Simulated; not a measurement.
# I(V) of Ru(0001) / 4.5 Å / 7 layers Tc(0001) / 4.5 Å / Ru(0001), part 2 of 2

Wanted: I(V), the biased transmission and the potential profile of Ru(0001) / 4.5 Å / 7 layers Tc(0001) / 4.5 Å / Ru(0001).

unnamed code; plane-wave DFT, PBE, PAW files; density and current solved under bias between two reservoirs (Landauer), atoms on ideal sites; PAW set dft+soft_1.

So far. Step 2 (With a voltage probe of 100 meV): The biased cycles converged, and the potential of a lead differs from one period to the next by at most 66 meV, more than the few hundredths of an eV wanted.

## (3) Coherent transport alone

The probe is taken away, which leaves coherent transport: elastic scattering and the film's resonances stay, the loss of phase and energy in the film goes, and states bound in the film are filled by rule, by the side they lie on.

The input, input.yaml:

```yaml
crystal:
  lattice:
    - [2.7058, 0.0, 0.0]
    - [-1.3529, 2.3432915376, 0.0]
    - [0.0, 0.0, 83.6305393632]
  atoms:
    - { symbol: Ru, position: [0.3333333333, 0.6666666667, 0.083701481] }
    - { symbol: Ru, position: [0.6666666667, 0.3333333333, 0.1093015789] }
    - { symbol: Ru, position: [0.3333333333, 0.6666666667, 0.1349016769] }
    - { symbol: Ru, position: [0.6666666667, 0.3333333333, 0.1605017749] }
    - { symbol: Ru, position: [0.3333333333, 0.6666666667, 0.1861018728] }
    - { symbol: Ru, position: [0.6666666667, 0.3333333333, 0.2117019708] }
    - { symbol: Ru, position: [0.3333333333, 0.6666666667, 0.2373020687] }
    - { symbol: Ru, position: [0.6666666667, 0.3333333333, 0.2629021667] }
    - { symbol: Ru, position: [0.3333333333, 0.6666666667, 0.2885022646] }
    - { symbol: Ru, position: [0.6666666667, 0.3333333333, 0.3141023626] }
    - { symbol: Ru, position: [0.3333333333, 0.6666666667, 0.3397024606] }
    - { symbol: Ru, position: [0.6666666667, 0.3333333333, 0.3653025585] }
    - { symbol: Tc, position: [0.3333333333, 0.6666666667, 0.4191106534] }
    - { symbol: Tc, position: [0.6666666667, 0.3333333333, 0.446073769] }
    - { symbol: Tc, position: [0.3333333333, 0.6666666667, 0.4730368845] }
    - { symbol: Tc, position: [0.6666666667, 0.3333333333, 0.5] }
    - { symbol: Tc, position: [0.3333333333, 0.6666666667, 0.5269631155] }
    - { symbol: Tc, position: [0.6666666667, 0.3333333333, 0.553926231] }
    - { symbol: Tc, position: [0.3333333333, 0.6666666667, 0.5808893466] }
    - { symbol: Ru, position: [0.6666666667, 0.3333333333, 0.6346974415] }
    - { symbol: Ru, position: [0.3333333333, 0.6666666667, 0.6602975394] }
    - { symbol: Ru, position: [0.6666666667, 0.3333333333, 0.6858976374] }
    - { symbol: Ru, position: [0.3333333333, 0.6666666667, 0.7114977354] }
    - { symbol: Ru, position: [0.6666666667, 0.3333333333, 0.7370978333] }
    - { symbol: Ru, position: [0.3333333333, 0.6666666667, 0.7626979313] }
    - { symbol: Ru, position: [0.6666666667, 0.3333333333, 0.7882980292] }
    - { symbol: Ru, position: [0.3333333333, 0.6666666667, 0.8138981272] }
    - { symbol: Ru, position: [0.6666666667, 0.3333333333, 0.8394982251] }
    - { symbol: Ru, position: [0.3333333333, 0.6666666667, 0.8650983231] }
    - { symbol: Ru, position: [0.6666666667, 0.3333333333, 0.8906984211] }
    - { symbol: Ru, position: [0.3333333333, 0.6666666667, 0.916298519] }
kpoints:
  mp_grid: { grid: [8, 8, 1] }
hamiltonian:
  xc: pbe
  pseudopotentials: { kind: paw, paw: { Ru: "soft_1/Ru.paw" } }
scf:
  occupations: { method: fermi_dirac, width: 0.1 }
  max_iter: 80
output:
  current_voltage:
    leads: [[5, 7], [24, 26]]
    bias: [0.5]
    kmesh: [16, 16]
    de: 0.036
    electrode_ends: [11, 19]
  write_potential: true
  write_density: true
  volumetric_format: npy
```

The run is started by

```sh
$ dft run input.yaml --threads 4 --pin off --max-ram 15360MiB --backend cpu --events-out ev --progress --plain --runs-dir out
```

Numbers of over 12 decimals in the logs are rounded to 6 here.

What it wrote:

```text
[...]
Crystal: 31 atoms, lattice volume = 530.258 Å³
Basis set: ecut = 500 eV, 13217 PW (Γ)
Bands: 294, of which v1, the nominal top of the filled ones, is band 245 counted from 1 (244 counted from 0)
Symmetry: 12 space group operations
[...]
k-points: 10 of 64 (time reversal used)
[...]
SCF iter   1: F=—  HF=-178912.968007 eV  |F-HF|=—  |Δ(HF+E_count)|=         —  Δρ=1.73e-1  dr2=2.63e4  ethr=3.10e-3  ⟨swp⟩=7.0  Hψ=10978  notcnv=0  defer=14
[...]
SCF iter  13: F=-178870.397020 eV  HF=-178870.397020 eV  |F-HF|=6.96e-9  |Δ(HF+E_count)|=   5.88e-9  Δρ=1.72e-6  dr2=2.14e-8  ethr=2.04e-11  ⟨swp⟩=8.1  Hψ=7817  notcnv=0
SCF 1 converged in 13 iterations: F = -178870.397020 eV  dr2 = 2.14e-8
[...]
bias +0 V, iteration  1: dr2 3.52e-1 eV, mean Fermi level 17.6250 eV
bias +0 V, iteration  2: dr2 8.58e-3 eV, mean Fermi level 17.6270 eV
bias +0 V, iteration  3: dr2 1.58e-3 eV, mean Fermi level 17.6269 eV
bias +0 V, iteration  4: dr2 1.38e-4 eV, mean Fermi level 17.6274 eV
bias +0 V, iteration  5: dr2 6.40e-6 eV, mean Fermi level 17.6275 eV
bias +0 V, iteration  6: dr2 1.44e-6 eV, mean Fermi level 17.6276 eV
bias +0 V, iteration  7: dr2 3.20e-7 eV, mean Fermi level 17.6276 eV
bias +0 V, iteration  8: dr2 3.78e-8 eV, mean Fermi level 17.6276 eV
bias +0.5 V, iteration  1: dr2 1.06e3 eV, mean Fermi level 17.6367 eV
bias +0.5 V, iteration  2: dr2 2.14e2 eV, mean Fermi level 17.6229 eV
bias +0.5 V, iteration  3: dr2 4.64e0 eV, mean Fermi level 17.6230 eV
bias +0.5 V, iteration  4: dr2 2.29e-1 eV, mean Fermi level 17.6226 eV
bias +0.5 V, iteration  5: dr2 1.03e-2 eV, mean Fermi level 17.6225 eV
bias +0.5 V, iteration  6: dr2 8.79e-4 eV, mean Fermi level 17.6220 eV
bias +0.5 V, iteration  7: dr2 2.69e-5 eV, mean Fermi level 17.6219 eV
bias +0.5 V, iteration  8: dr2 6.68e-6 eV, mean Fermi level 17.6219 eV
bias +0.5 V, iteration  9: dr2 4.61e-7 eV, mean Fermi level 17.6219 eV
bias +0.5 V, iteration 10: dr2 1.07e-7 eV, mean Fermi level 17.6219 eV
bias +0.5 V, iteration 11: dr2 8.26e-9 eV, mean Fermi level 17.6219 eV
transmission: 228 of 2280 steps passed
transmission: 456 of 2280 steps passed
[...]
transmission: 2280 of 2280 steps passed
[...]
SCF converged after 13 iterations
Free energy (F): -178870.397020 eV
[...]
Internal energy: -178869.417684 eV  (E = F + TS)
E sigma→0 (E₀):  -178869.907352 eV
Entropy (-TS):   -0.979336 eV (-31.591 meV/atom)
Fermi energy:    17.620098 eV
[...]
--- Band table (eV; the first three rows and the last of 10) ---
  k-point 0: bands = [... 241 lower, 16.5732, 16.5732, 16.6213, 16.6213, 16.6213, 16.6213, 16.6323, 16.9566, ... 45 higher]
  k-point 1: bands = [... 241 lower, 16.4479, 16.4637, 16.5136, 16.5136, 16.5182, 16.5979, 16.6278, 16.6339, ... 45 higher]
  k-point 2: bands = [... 241 lower, 16.9950, 16.9956, 17.0377, 17.0385, 17.1396, 17.1396, 17.1566, 17.2468, ... 45 higher]
  k-point 9: bands = [... 241 lower, 18.0804, 18.2766, 18.2767, 18.2933, 18.2934, 18.5420, 18.5420, 18.5778, ... 45 higher]
--- Current–voltage curve ---
[...]
electrodes : end at 30.55 and 53.08 Å
  density    : 475 bands, filled at a thermal energy of 1.000e-1 eV; current at 300 K
[...]
At 0 V the conductance is 6.4299e-6 S, 1.0141e14 S/m².
  At 0.5 V, more electrons lie in bound states, which couple to no lead and are filled by their side, than have moved since 0 V: before a thin film that holds them the field can be low. See output.current_voltage.electrode_ends.
```

Run time: 14 min. Hardware: 4 threads of Arm Neoverse V2, shared host; peak memory 7.1 GiB.

This step gave:

```
conductance at 0 V                        : 1.01e14 S/m²
conductance at 0 V per cell               : 0.08299 G₀
current at 0.5 V                          : 3.56e-6 A
voltage drop at 0.5 V                     : 0.4590 V
I/V at the lowest positive bias, per cell : 0.09199 G₀
```

Cell area 6.340 Å². Table of current through one cell, I by bias:

```tsv
bias (V)	current through one cell, I (μA)
0.000	0
0.500	3.56
```

Curves for up to five of the biases; the window between the two Fermi levels is ±V/2. Table of transmission per spin, zone mean by energy, zero at the mean Fermi level; read off at these points:

```tsv
energy (eV)	0 V	0.5 V
-0.540	-	0.0527
-0.504	-	0.0636
-0.468	-	0.0351
-0.432	-	0.0465
-0.396	-	0.0413
-0.360	-	0.0560
-0.324	-	0.0581
-0.288	0.0890	0.0383
-0.252	0.0865	0.0543
-0.216	0.104	0.0588
-0.180	0.0899	0.0832
-0.144	0.144	0.0804
-0.108	0.146	0.127
-0.072	0.105	0.127
-0.036	0.126	0.0895
0.000	0.0715	0.0873
0.036	0.0883	0.0729
0.072	0.0735	0.0955
0.108	0.0860	0.105
0.144	0.0802	0.0792
0.180	0.117	0.0776
0.216	0.211	0.128
0.252	0.191	0.164
0.288	0.204	0.0983
0.324	-	0.0990
0.360	-	0.0879
0.396	-	0.0629
0.432	-	0.0716
0.468	-	0.0385
0.504	-	0.0529
0.540	-	0.0558
```

The open channels of the leads at 0 V, zone mean by energy, zero at the Fermi level:

```tsv
energy (eV)	channels left	channels right
-0.288	1.45	1.45
-0.252	1.5	1.5
-0.216	1.5	1.5
-0.180	1.55	1.55
-0.144	1.45	1.45
-0.108	1.45	1.45
-0.072	1.45	1.45
-0.036	1.48	1.48
0.000	1.48	1.48
0.036	1.31	1.31
0.072	1.31	1.31
0.108	1.34	1.34
0.144	1.29	1.29
0.180	1.34	1.34
0.216	1.48	1.48
0.252	1.48	1.48
0.288	1.48	1.48
```

Hartree potential energy less that at 0 V, planar mean, 0.5 V against z:

```tsv
z (Å)	Hartree potential energy less that at 0 V, planar mean, 0.5 V (eV)
0.0	-0.00775
2.5	0.113
5.0	0.226
7.5	0.244
10.0	0.243
12.5	0.240
15.0	0.235
17.5	0.228
20.0	0.225
22.5	0.220
25.0	0.219
27.5	0.220
30.0	0.228
32.5	0.183
35.0	0.0824
37.5	0.0251
40.0	0.0347
42.5	0.00766
45.0	0.0123
47.5	0.00173
50.0	-0.0445
52.5	-0.243
55.0	-0.239
57.5	-0.240
60.0	-0.239
62.5	-0.237
65.0	-0.238
67.5	-0.244
70.0	-0.251
72.5	-0.254
75.0	-0.256
77.5	-0.258
80.0	-0.181
82.5	-0.0623
```

The conductance at 0 V is 1.0e14 S/m², 15 % under the 1.2e14 S/m² of the last finished run.

## (4) What came out

* conductance at 0 V, with the probe: 1.2e14 S/m²
* current density at 0.5 V, with the probe: 6.58e13 A/m²
* voltage drop at 0.5 V, with the probe: 0.451 V

**Reading.** With the voltage probe the junction passes 6.6e13 A/m² at 0.5 V and has a conductance of 1.2e14 S/m² at 0 V. With 0.098 G0 per surface cell the junction lies between tunnelling and contact. 90.2 % of the bias falls between the cuts in the two leads at 0.5 V, the rest at the reservoirs. The leads' potential fails to repeat by up to 66 meV, more than the few hundredths of an eV wanted. On every other k-point the current with the probe differs by up to 28 % (at 0.5 V), so the mesh isn't converged. On every other k-point the current without the probe differs by up to 55 % (at 0.5 V), so these currents give the order of magnitude alone. With the voltage probe the current at 0.5 V is 1.17 times that of coherent transport alone, a difference no larger than the currents' own change on the half mesh. Tc(0001) is compressed by 1.2 % in plane to fit Ru(0001), at its own atomic volume.

[Logs are printed without paths, hosts, clocks, repeated set-up lines and the standing remarks that a program may print on its own settings, such as how far it seeks lower states.]

[Hosts, paths, dates, database ids (printed as entryN), source tags and the programs' standing remarks are cut or masked in the printed files.]
